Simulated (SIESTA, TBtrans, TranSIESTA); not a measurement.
# Transport through 1 layer of CaO(001) between Pb(100) leads, first of a series

Aim: the trend of the conductance over a series that starts from 1 layer of CaO(001) between Pb(100) leads. The current runs along the third cell vector; the first and last atoms are layers of the leads.

Method: PBE, numerical atomic orbitals (DZP), PseudoDojo norm-conserving files converted to PSML; Green functions with half-infinite leads, in the first sound run; inputs show where later runs differ, in SIESTA 5.4.2, TranSIESTA 5.4.2 and TBtrans 5.4.2.

This is a report of a sequence of runs, with most program output left out.

### Step 1. Starting point

The cell holds 15 atoms: 13 Pb, 1 O and 1 Ca. Cell: a = 3.557 Å, b = 3.557 Å, c = 35.380 Å, α = 90.0°, β = 90.0°, γ = 90.0°. Regions: left electrode layer, 4 atoms (4 Pb); scattering region, 7 atoms (5 Pb, 1 O and 1 Ca); right electrode layer, 4 atoms (4 Pb). The structure's axis is c.

Structure file:

```xyz
15
Lattice="3.5567 0.0000 0.0000 0.0000 3.5567 0.0000 0.0000 0.0000 35.3800" Properties=species:S:1:pos:R:3 pbc="T T T"
Pb    0.0000    0.0000    1.2575
Pb    1.7784    1.7784    3.7725
Pb    0.0000    0.0000    6.2875
Pb    1.7784    1.7784    8.8025
Pb    0.0000    0.0000   11.3175
Pb    1.7784    1.7784   13.8325
O     1.7784    1.7784   16.4325
Ca    0.0000    0.0000   16.4325
Pb    1.7784    1.7784   19.0325
Pb    0.0000    0.0000   21.5475
Pb    1.7784    1.7784   24.0625
Pb    0.0000    0.0000   26.5775
Pb    1.7784    1.7784   29.0925
Pb    0.0000    0.0000   31.6075
Pb    1.7784    1.7784   34.1225
```

### Step 2. Bulk run of the lead

The half-infinite leads enter through self-energies, which come from the Hamiltonian of one bulk principal layer. This run also gives the lead's Fermi level, to which the junction is matched.

Input file ELEC.fdf:

```
SystemLabel ELEC
NumberOfAtoms 4
NumberOfSpecies 3
%block ChemicalSpeciesLabel
  1 82 Pb
  2 8 O
  3 20 Ca
%endblock ChemicalSpeciesLabel
LatticeConstant 1.0 Ang
%block LatticeVectors
  3.556747 0.000000 0.000000
  0.000000 3.556747 0.000000
  0.000000 0.000000 10.060000
%endblock LatticeVectors
AtomicCoordinatesFormat Ang
%block AtomicCoordinatesAndAtomicSpecies
  0.000000 0.000000 1.257500 1
  1.778374 1.778374 3.772500 1
  0.000000 0.000000 6.287500 1
  1.778374 1.778374 8.802500 1
%endblock AtomicCoordinatesAndAtomicSpecies
XC.Functional GGA
XC.Authors PBE
PAO.BasisSize DZP
PAO.EnergyShift 0.01 Ry
PAO.SplitNorm 0.15
Mesh.Cutoff 300 Ry
ElectronicTemperature 300 K
Spin non-polarized
MaxSCFIterations 200
SCF.MustConverge true
SCF.DM.Tolerance 0.0001
SCF.H.Tolerance 0.001 eV
SCF.Mixer.Method Pulay
SCF.Mixer.Weight 0.05
SCF.Mixer.History 10
WriteMullikenPop 1
%block kgrid.MonkhorstPack
  8 0 0 0.0
  0 8 0 0.0
  0 0 10 0.0
%endblock kgrid.MonkhorstPack
Diag.ParallelOverK true
TS.HS.Save true
TS.DE.Save true
```

Started as:

```sh
$ OMP_NUM_THREADS=1 mpirun -n 4 siesta ELEC.fdf > s0.lead.out
```

Wall time 11 s (4 MPI ranks of Intel Xeon at 2.60GHz (Ice Lake), shared host); peak memory 0.81 GiB.

Numbers from this step:

* free energy: -7657.5726 eV
* Fermi energy: -3.232 eV
* orbitals: 72
* largest coupling past the next principal layer: 0 eV

SIESTA lists orbital radii in bohr. The longest on the lead's atoms, 7.64 bohr, is 4.04 Å, so two such orbitals overlap up to 8.09 Å; the nearest atoms of layers two apart are 12.82 Å apart. The projectors of the pseudopotentials let the Hamiltonian reach a little farther than the overlap.

The open system couples each principal layer to its neighbours alone. The stored Hamiltonian has no element past the next layer.

### Step 3. The junction at zero bias, 15 atoms, case layers 1

This step: PBE, numerical atomic orbitals (DZP), PseudoDojo norm-conserving files converted to PSML; open system by non-equilibrium Green functions (TranSIESTA 5.4.2).

Now the junction itself. A periodic cycle gives a start, then the density is found from Green functions with open boundaries, summed on a complex contour that starts below the deepest valence shell.

Input file DEV.fdf:

```
SystemLabel DEV
NumberOfAtoms 15
NumberOfSpecies 3
%block ChemicalSpeciesLabel
  1 82 Pb
  2 8 O
  3 20 Ca
%endblock ChemicalSpeciesLabel
LatticeConstant 1.0 Ang
%block LatticeVectors
  3.556747 0.000000 0.000000
  0.000000 3.556747 0.000000
  0.000000 0.000000 35.380000
%endblock LatticeVectors
AtomicCoordinatesFormat Ang
%block AtomicCoordinatesAndAtomicSpecies
  0.000000 0.000000 1.257500 1
  1.778374 1.778374 3.772500 1
  0.000000 0.000000 6.287500 1
  1.778374 1.778374 8.802500 1
  0.000000 0.000000 11.317500 1
  1.778374 1.778374 13.832500 1
  1.778374 1.778374 16.432500 2
  0.000000 0.000000 16.432500 3
  1.778374 1.778374 19.032500 1
  0.000000 0.000000 21.547500 1
  1.778374 1.778374 24.062500 1
  0.000000 0.000000 26.577500 1
  1.778374 1.778374 29.092500 1
  0.000000 0.000000 31.607500 1
  1.778374 1.778374 34.122500 1
%endblock AtomicCoordinatesAndAtomicSpecies
XC.Functional GGA
XC.Authors PBE
PAO.BasisSize DZP
PAO.EnergyShift 0.01 Ry
PAO.SplitNorm 0.15
Mesh.Cutoff 300 Ry
ElectronicTemperature 300 K
Spin non-polarized
MaxSCFIterations 200
SCF.MustConverge true
SCF.DM.Tolerance 0.002
SCF.H.Tolerance 0.03 eV
TS.SCF.DM.Tolerance 0.0001
TS.SCF.H.Tolerance 2.205e-04 Ry
SCF.Mixer.Method Pulay
SCF.Mixer.Weight 0.05
SCF.Mixer.History 10
WriteMullikenPop 1
%block kgrid.MonkhorstPack
  8 0 0 0.0
  0 8 0 0.0
  0 0 2 0.0
%endblock kgrid.MonkhorstPack
%block TS.Elecs
  Left
  Right
%endblock TS.Elecs
%block TS.Elec.Left
  HS ELEC.TSHS
  DM-init bulk
  chemical-potential Left
  semi-inf-direction -A3
  electrode-position 1
  bulk true
  Eta 0.0001 eV
  Out-of-core true
  tbt.Out-of-core false
%endblock TS.Elec.Left
%block TS.Elec.Right
  HS ELEC.TSHS
  DM-init bulk
  chemical-potential Right
  semi-inf-direction +A3
  electrode-position end -1
  bulk true
  Eta 0.0001 eV
  Out-of-core true
  tbt.Out-of-core false
%endblock TS.Elec.Right
%block TS.ChemPots
  Left
  Right
%endblock TS.ChemPots
%block TS.ChemPot.Left
  mu V/2
  contour.eq
    begin
      C-Left
      T-Left
    end
%endblock TS.ChemPot.Left
%block TS.Contour.C-Left
  part circle
  from -70.0 eV + V/2 to -10 kT + V/2
  points 40
  method g-legendre
%endblock TS.Contour.C-Left
%block TS.Contour.T-Left
  part tail
  from prev to inf
  points 10
  method g-fermi
%endblock TS.Contour.T-Left
%block TS.ChemPot.Right
  mu -V/2
  contour.eq
    begin
      C-Right
      T-Right
    end
%endblock TS.ChemPot.Right
%block TS.Contour.C-Right
  part circle
  from -70.0 eV - V/2 to -10 kT - V/2
  points 40
  method g-legendre
%endblock TS.Contour.C-Right
%block TS.Contour.T-Right
  part tail
  from prev to inf
  points 10
  method g-fermi
%endblock TS.Contour.T-Right
TS.Elecs.Neglect.Principal true
TS.Contours.Eq.Pole 2.5 eV
%block TS.Contours.nEq
  neq
%endblock TS.Contours.nEq
%block TS.Contour.nEq.neq
  part line
  from -|V|/2 - 5 kT to |V|/2 + 5 kT
  delta 0.02 eV
  method mid-rule
%endblock TS.Contour.nEq.neq
Diag.ParallelOverK true
SaveElectrostaticPotential true
DM.UseSaveDM true
SolutionMethod transiesta
TS.Voltage 0 eV
TS.SCF.dQ.Converge false
TS.Contours.nEq.Eta 0.005 eV
```

Started as:

```sh
$ OMP_NUM_THREADS=1 mpirun -n 4 siesta DEV.fdf > s0.scf0.out
```

It took 2.2 min on 4 MPI ranks; peak memory 1.2 GiB.

This step gave:

```yaml
orbitals: 256
excess_charge_of_the_open_region: 3.23e-4 e
```

The open region is not held to a fixed charge; it ends 3.2e-4 electron over neutrality, which is small.

### Step 4. Transmission at zero bias, 15 atoms, case layers 1

This step: PBE, numerical atomic orbitals (DZP), PseudoDojo norm-conserving files converted to PSML; open system by non-equilibrium Green functions (TBtrans 5.4.2).

With the Hamiltonian fixed, the transmission follows on an energy grid along the real axis; no further self-consistency is needed.

Input file TBT.fdf:

```
TS.Voltage 0 eV
%block TBT.k
  14 0 0 0.0
  0 14 0 0.0
  0 0 1 0.0
%endblock TBT.k
%block TBT.Contour.line
  from -1.02 eV to 1.02 eV
  delta 0.04 eV
  method mid-rule
%endblock TBT.Contour.line
TBT.T.Bulk true
TBT.DOS.Gf true
TBT.T.Eig 0
TBT.Elecs.Eta 0.0001 eV
%include DEV.fdf
```

Started as:

```sh
$ OMP_NUM_THREADS=1 mpirun -n 4 tbtrans TBT.fdf > s0.tbt0.out
```

Elapsed: 42 s, on 4 MPI ranks; peak memory 0.2 GiB.

This step gave:

```
transmission at the Fermi level : 0.4922
open channels of the lead       : 1.505
conductance                     : 0.4971 G₀
conductance per area            : 3.04e14 S/m²
```

One spin. Table of transmission by energy, zero at the Fermi level:

| energy (eV) | transmission |
| --- | --- |
| -1.000 | 0.422 |
| -0.920 | 0.491 |
| -0.880 | 0.503 |
| -0.800 | 0.513 |
| -0.720 | 0.446 |
| -0.640 | 0.454 |
| -0.600 | 0.455 |
| -0.520 | 0.459 |
| -0.440 | 0.476 |
| -0.360 | 0.485 |
| -0.320 | 0.486 |
| -0.240 | 0.491 |
| -0.160 | 0.503 |
| -0.120 | 0.506 |
| -0.040 | 0.505 |
| 0.000 | 0.492 |
| 0.040 | 0.496 |
| 0.120 | 0.487 |
| 0.160 | 0.514 |
| 0.240 | 0.451 |
| 0.320 | 0.435 |
| 0.360 | 0.412 |
| 0.440 | 0.404 |
| 0.520 | 0.416 |
| 0.600 | 0.447 |
| 0.640 | 0.431 |
| 0.720 | 0.449 |
| 0.800 | 0.445 |
| 0.880 | 0.415 |
| 0.920 | 0.421 |
| 1.000 | 0.431 |

At the mean Fermi level; k in fractions of b1, b2. Transmission by k, the first 40 of 100 rows:

| k1 | k2 | weight | t |
| --- | --- | --- | --- |
| -0.4286 | 0 | 0.0102 | 0.2116 |
| -0.3571 | 0 | 0.0102 | 0.6452 |
| -0.2857 | 0 | 0.0102 | 0.6545 |
| -0.2143 | 0 | 0.0102 | 0.5574 |
| -0.1429 | 0 | 0.0102 | 0.9935 |
| -0.07143 | 0 | 0.0102 | 0.9871 |
| 0 | 0 | 0.005102 | 0.9808 |
| 0.5 | 0 | 0.005102 | 1.06e-9 |
| -0.4286 | 0.07143 | 0.0102 | 0.1934 |
| -0.3571 | 0.07143 | 0.0102 | 0.6523 |
| -0.2857 | 0.07143 | 0.0102 | 0.6672 |
| -0.2143 | 0.07143 | 0.0102 | 0.5681 |
| -0.1429 | 0.07143 | 0.0102 | 0.9998 |
| -0.07143 | 0.07143 | 0.0102 | 0.992 |
| 0 | 0.07143 | 0.0102 | 0.9871 |
| 0.07143 | 0.07143 | 0.0102 | 0.992 |
| 0.1429 | 0.07143 | 0.0102 | 0.9998 |
| 0.2143 | 0.07143 | 0.0102 | 0.5681 |
| 0.2857 | 0.07143 | 0.0102 | 0.6672 |
| 0.3571 | 0.07143 | 0.0102 | 0.6523 |
| 0.4286 | 0.07143 | 0.0102 | 0.1934 |
| 0.5 | 0.07143 | 0.0102 | 7.90e-10 |
| -0.4286 | 0.1429 | 0.0102 | 0.11 |
| -0.3571 | 0.1429 | 0.0102 | 0.6915 |
| -0.2857 | 0.1429 | 0.0102 | 0.7789 |
| -0.2143 | 0.1429 | 0.0102 | 0.7535 |
| -0.1429 | 0.1429 | 0.0102 | 0.9751 |
| -0.07143 | 0.1429 | 0.0102 | 0.9998 |
| 0 | 0.1429 | 0.0102 | 0.9935 |
| 0.07143 | 0.1429 | 0.0102 | 0.9998 |
| 0.1429 | 0.1429 | 0.0102 | 0.9751 |
| 0.2143 | 0.1429 | 0.0102 | 0.7535 |
| 0.2857 | 0.1429 | 0.0102 | 0.7789 |
| 0.3571 | 0.1429 | 0.0102 | 0.6915 |
| 0.4286 | 0.1429 | 0.0102 | 0.11 |
| 0.5 | 0.1429 | 0.0102 | 3.65e-10 |
| -0.4286 | 0.2143 | 0.0102 | 1.90e-9 |
| -0.3571 | 0.2143 | 0.0102 | 0.8931 |
| -0.2857 | 0.2143 | 0.0102 | 0.8851 |
| -0.2143 | 0.2143 | 0.0102 | 0.1108 |

Mulliken DOS an atom, one spin over height of the atomic layer and energy from the Fermi level.

Ten even steps from '_' (0.039 states/eV) to '@' (0.483 states/eV), each cell a mean:
```
****__**++++
****__****++
++##__##++++
**%%__%%****
****__******
++++__++++++
==++__++====
==**__**====
==**__**====
==##__##++==
==**__**====
**@@..@@****
==**__**====
==**__++====
--++__++----
--++__++----
==++__++==--
==++__++====
==++__++====
++**__**++==
==++__++++==
--==__====--
```
Columns: height of the atomic layer (Å) from 11.3 to 24.1; rows upwards: energy from the Fermi level (eV) from -1 to 1.

One spin. The open channels of the lead by energy, zero at the Fermi level:

energy (eV), open channels of the lead and a bar from the least value:
```
   -1.000       1.18 
   -0.960       1.18 
   -0.880       1.38 ##########
   -0.840       1.34 ########
   -0.800       1.34 ########
   -0.720       1.32 #######
   -0.680       1.34 ########
   -0.640       1.38 ##########
   -0.560       1.42 ############
   -0.520       1.46 ##############
   -0.440       1.46 ##############
   -0.400       1.48 ###############
   -0.360       1.48 ###############
   -0.280       1.52 #################
   -0.240       1.52 #################
   -0.200       1.50 ################
   -0.120       1.50 ################
   -0.080       1.50 ################
   -0.040       1.50 ################
    0.000       1.50 ################
    0.040       1.50 ################
    0.080       1.50 ################
    0.120       1.46 ##############
    0.200       1.50 ################
    0.240       1.50 ################
    0.280       1.50 ################
    0.360       1.51 ################
    0.400       1.58 ###################
    0.440       1.62 #####################
    0.520       1.64 ######################
    0.560       1.72 ##########################
    0.640       1.76 ############################
    0.680       1.72 ##########################
    0.720       1.80 ##############################
    0.800       1.80 ##############################
    0.840       1.74 ###########################
    0.880       1.74 ###########################
    0.960       1.74 ###########################
    1.000       1.78 #############################
```

One spin; device region. Density of states, device against energy, zero at the Fermi level; read off at these points:

| energy (eV) | density of states, device (states/eV) |
| --- | --- |
| -1.000 | 1.16 |
| -0.960 | 1.19 |
| -0.880 | 1.46 |
| -0.840 | 1.41 |
| -0.800 | 1.51 |
| -0.760 | 1.59 |
| -0.720 | 1.49 |
| -0.680 | 1.36 |
| -0.640 | 1.37 |
| -0.560 | 1.34 |
| -0.520 | 1.32 |
| -0.440 | 1.29 |
| -0.400 | 1.27 |
| -0.360 | 1.25 |
| -0.280 | 1.32 |
| -0.240 | 1.33 |
| -0.200 | 1.52 |
| -0.120 | 1.54 |
| -0.080 | 1.55 |
| -0.040 | 2.93 |
| 0.000 | 1.43 |
| 0.040 | 1.42 |
| 0.080 | 1.44 |
| 0.120 | 1.51 |
| 0.160 | 1.83 |
| 0.200 | 1.55 |
| 0.240 | 1.46 |
| 0.280 | 1.43 |
| 0.320 | 1.67 |
| 0.360 | 1.42 |
| 0.400 | 1.42 |
| 0.440 | 1.44 |
| 0.520 | 1.47 |
| 0.560 | 1.63 |
| 0.640 | 1.83 |
| 0.680 | 1.76 |
| 0.720 | 2.16 |
| 0.800 | 1.67 |
| 0.840 | 1.76 |
| 0.880 | 1.68 |
| 0.960 | 1.58 |
| 1.000 | 1.60 |

The conductance is 0.497 G0. By hand: With G0 = 2e²/h = 77.48 µS, G = 0.497 × 77.48 µS = 38.5 µS, a resistance of 26.0 kΩ a cell. Per area that is a resistance of 0.00328 Ω µm², or 2.20 fΩ m² once the contact resistance of the lead's 1.504 channels (thermal mean) is taken off.

### Step 5. The junction at zero bias, 16 atoms, case layers 2

This step: PBE, numerical atomic orbitals (DZP), PseudoDojo norm-conserving files converted to PSML; open system by non-equilibrium Green functions (TranSIESTA 5.4.2).

System of this step: 2 layers of CaO(001) between Pb(100) leads. The cell holds 16 atoms: 12 Pb, 2 O and 2 Ca. Its edges and angles: a = 3.557 Å, b = 3.557 Å, c = 35.215 Å, α = 90.0°, β = 90.0°, γ = 90.0°. Regions: left electrode layer, 4 atoms (4 Pb); scattering region, 8 atoms (4 Pb, 2 O and 2 Ca); right electrode layer, 4 atoms (4 Pb). The structure's axis is c.

Changed here: layers 2.

DEV.fdf, as its differences from that of step 3:

```diff
@@ -1,3 +1,3 @@
 SystemLabel DEV
-NumberOfAtoms 15
+NumberOfAtoms 16
 NumberOfSpecies 3
@@ -12,3 +12,3 @@
   0.000000 3.556747 0.000000
-  0.000000 0.000000 35.380000
+  0.000000 0.000000 35.215000
 %endblock LatticeVectors
@@ -24,9 +24,10 @@
   0.000000 0.000000 16.432500 3
-  1.778374 1.778374 19.032500 1
-  0.000000 0.000000 21.547500 1
-  1.778374 1.778374 24.062500 1
-  0.000000 0.000000 26.577500 1
-  1.778374 1.778374 29.092500 1
-  0.000000 0.000000 31.607500 1
-  1.778374 1.778374 34.122500 1
+  0.000000 0.000000 18.782500 2
+  1.778374 1.778374 18.782500 3
+  0.000000 0.000000 21.382500 1
+  1.778374 1.778374 23.897500 1
+  0.000000 0.000000 26.412500 1
+  1.778374 1.778374 28.927500 1
+  0.000000 0.000000 31.442500 1
+  1.778374 1.778374 33.957500 1
 %endblock AtomicCoordinatesAndAtomicSpecies
```

Started as:

```sh
$ OMP_NUM_THREADS=1 mpirun -n 4 siesta DEV.fdf > s1.scf0.out
```

Run time: 3.1 min. Hardware: 4 MPI ranks; peak memory 1.2 GiB.

The open region is not held to a fixed charge; it ends 0.0053 electron over neutrality, which is small. The largest force on an atom between the electrode layers and over 3 Å from them is 1.1 eV/Å, so this geometry lies well off its minimum at this level.

### Step 6. T(E) at 0 V, 16 atoms, case layers 2

This step: PBE, numerical atomic orbitals (DZP), PseudoDojo norm-conserving files converted to PSML; open system by non-equilibrium Green functions (TBtrans 5.4.2).

TBT.fdf is that of step 4.

Started as:

```sh
$ OMP_NUM_THREADS=1 mpirun -n 4 tbtrans TBT.fdf > s1.tbt0.out
```

Wall time 41 s (4 MPI ranks); peak memory 0.2 GiB.

One spin. The transmission by energy, zero at the Fermi level:

| energy (eV) | transmission |
| --- | --- |
| -1.000 | 0.0926 |
| -0.920 | 0.102 |
| -0.880 | 0.103 |
| -0.800 | 0.0957 |
| -0.720 | 0.0888 |
| -0.600 | 0.0782 |
| -0.520 | 0.0844 |
| -0.440 | 0.0938 |
| -0.320 | 0.101 |
| -0.240 | 0.105 |
| -0.200 | 0.120 |
| -0.160 | 0.110 |
| -0.120 | 0.120 |
| -0.040 | 0.102 |
| 0.000 | 0.0976 |
| 0.040 | 0.0916 |
| 0.160 | 0.0725 |
| 0.200 | 0.101 |
| 0.240 | 0.0700 |
| 0.320 | 0.0631 |
| 0.440 | 0.0664 |
| 0.520 | 0.0673 |
| 0.600 | 0.0621 |
| 0.720 | 0.0567 |
| 0.800 | 0.0632 |
| 0.920 | 0.0572 |
| 1.000 | 0.0634 |

The conductance is 0.0967 G0, 0.19 times that of the case layers 1. The thermopower is positive, since T(E) falls through the Fermi level. Per area that is a resistance of 0.0169 Ω µm², or 15.8 fΩ m² once the contact resistance of the lead's 1.504 channels (thermal mean) is taken off.

### Step 7. Self-consistent junction, 0 V, 19 atoms, case layers 3

This step: PBE, numerical atomic orbitals (DZP), PseudoDojo norm-conserving files converted to PSML; open system by non-equilibrium Green functions (TranSIESTA 5.4.2).

System of this step: 3 layers of CaO(001) between Pb(100) leads. The cell holds 19 atoms: 13 Pb, 3 O and 3 Ca. Its edges and angles: a = 3.557 Å, b = 3.557 Å, c = 40.080 Å, α = 90.0°, β = 90.0°, γ = 90.0°. Regions: left electrode layer, 4 atoms (4 Pb); scattering region, 11 atoms (5 Pb, 3 O and 3 Ca); right electrode layer, 4 atoms (4 Pb). The structure's axis is c.

Changed here: layers 3.

DEV.fdf, as its differences from that of step 5:

```diff
@@ -1,3 +1,3 @@
 SystemLabel DEV
-NumberOfAtoms 16
+NumberOfAtoms 19
 NumberOfSpecies 3
@@ -12,3 +12,3 @@
   0.000000 3.556747 0.000000
-  0.000000 0.000000 35.215000
+  0.000000 0.000000 40.080000
 %endblock LatticeVectors
@@ -26,8 +26,11 @@
   1.778374 1.778374 18.782500 3
-  0.000000 0.000000 21.382500 1
-  1.778374 1.778374 23.897500 1
-  0.000000 0.000000 26.412500 1
-  1.778374 1.778374 28.927500 1
-  0.000000 0.000000 31.442500 1
-  1.778374 1.778374 33.957500 1
+  1.778374 1.778374 21.132500 2
+  0.000000 0.000000 21.132500 3
+  1.778374 1.778374 23.732500 1
+  0.000000 0.000000 26.247500 1
+  1.778374 1.778374 28.762500 1
+  0.000000 0.000000 31.277500 1
+  1.778374 1.778374 33.792500 1
+  0.000000 0.000000 36.307500 1
+  1.778374 1.778374 38.822500 1
 %endblock AtomicCoordinatesAndAtomicSpecies
```

Started as:

```sh
$ OMP_NUM_THREADS=1 mpirun -n 4 siesta DEV.fdf > s2.scf0.out
```

It took 4.5 min on 4 MPI ranks; peak memory 1.2 GiB.

The open region is not held to a fixed charge; it ends 0.0029 electron over neutrality, which is small. The largest force on an atom between the electrode layers and over 3 Å from them is 1.1 eV/Å, so this geometry lies well off its minimum at this level.

### Step 8. T(E) at 0 V, 19 atoms, case layers 3

This step: PBE, numerical atomic orbitals (DZP), PseudoDojo norm-conserving files converted to PSML; open system by non-equilibrium Green functions (TBtrans 5.4.2).

TBT.fdf is that of step 6.

Started as:

```sh
$ OMP_NUM_THREADS=1 mpirun -n 4 tbtrans TBT.fdf > s2.tbt0.out
```

Elapsed: 42 s, on 4 MPI ranks; peak memory 0.21 GiB.

One spin. The transmission by energy, zero at the Fermi level:

| energy (eV) | transmission |
| --- | --- |
| -1.000 | 0.0270 |
| -0.920 | 0.0277 |
| -0.880 | 0.0271 |
| -0.800 | 0.0249 |
| -0.720 | 0.0239 |
| -0.640 | 0.0216 |
| -0.600 | 0.0212 |
| -0.520 | 0.0232 |
| -0.440 | 0.0261 |
| -0.360 | 0.0280 |
| -0.320 | 0.0279 |
| -0.240 | 0.0272 |
| -0.160 | 0.0458 |
| -0.120 | 0.0281 |
| -0.040 | 0.0257 |
| 0.000 | 0.0244 |
| 0.040 | 0.0228 |
| 0.120 | 0.0200 |
| 0.160 | 0.0191 |
| 0.240 | 0.0459 |
| 0.320 | 0.0173 |
| 0.360 | 0.0172 |
| 0.440 | 0.0176 |
| 0.520 | 0.0176 |
| 0.560 | 0.0204 |
| 0.600 | 0.0173 |
| 0.640 | 0.0173 |
| 0.720 | 0.0174 |
| 0.800 | 0.0529 |
| 0.880 | 0.0182 |
| 0.920 | 0.0186 |
| 1.000 | 0.0200 |

The conductance is 0.0243 G0, 0.049 times that of the case layers 1. The thermopower is positive, since T(E) falls through the Fermi level. By hand: Mott's formula S = −(π²k²T/3e) d ln T/dE has the factor 7.33 µV/K × eV at 300 K; T(−0.05 eV) = 0.02584 and T(+0.05 eV) = 0.02237 give a slope of -1.44 per eV and S ≈ 10.6 µV/K, against 11.1 from the full integral. Per area that is a resistance of 0.0673 Ω µm².

(Continued in part 2 of 2.)

[Logs are printed without paths, hosts, clocks, repeated set-up lines and the standing remarks that a program may print on its own settings, such as how far it seeks lower states.]

[Hosts, paths, dates, database ids (printed as entryN), source tags and the programs' standing remarks are cut or masked in the printed files.]
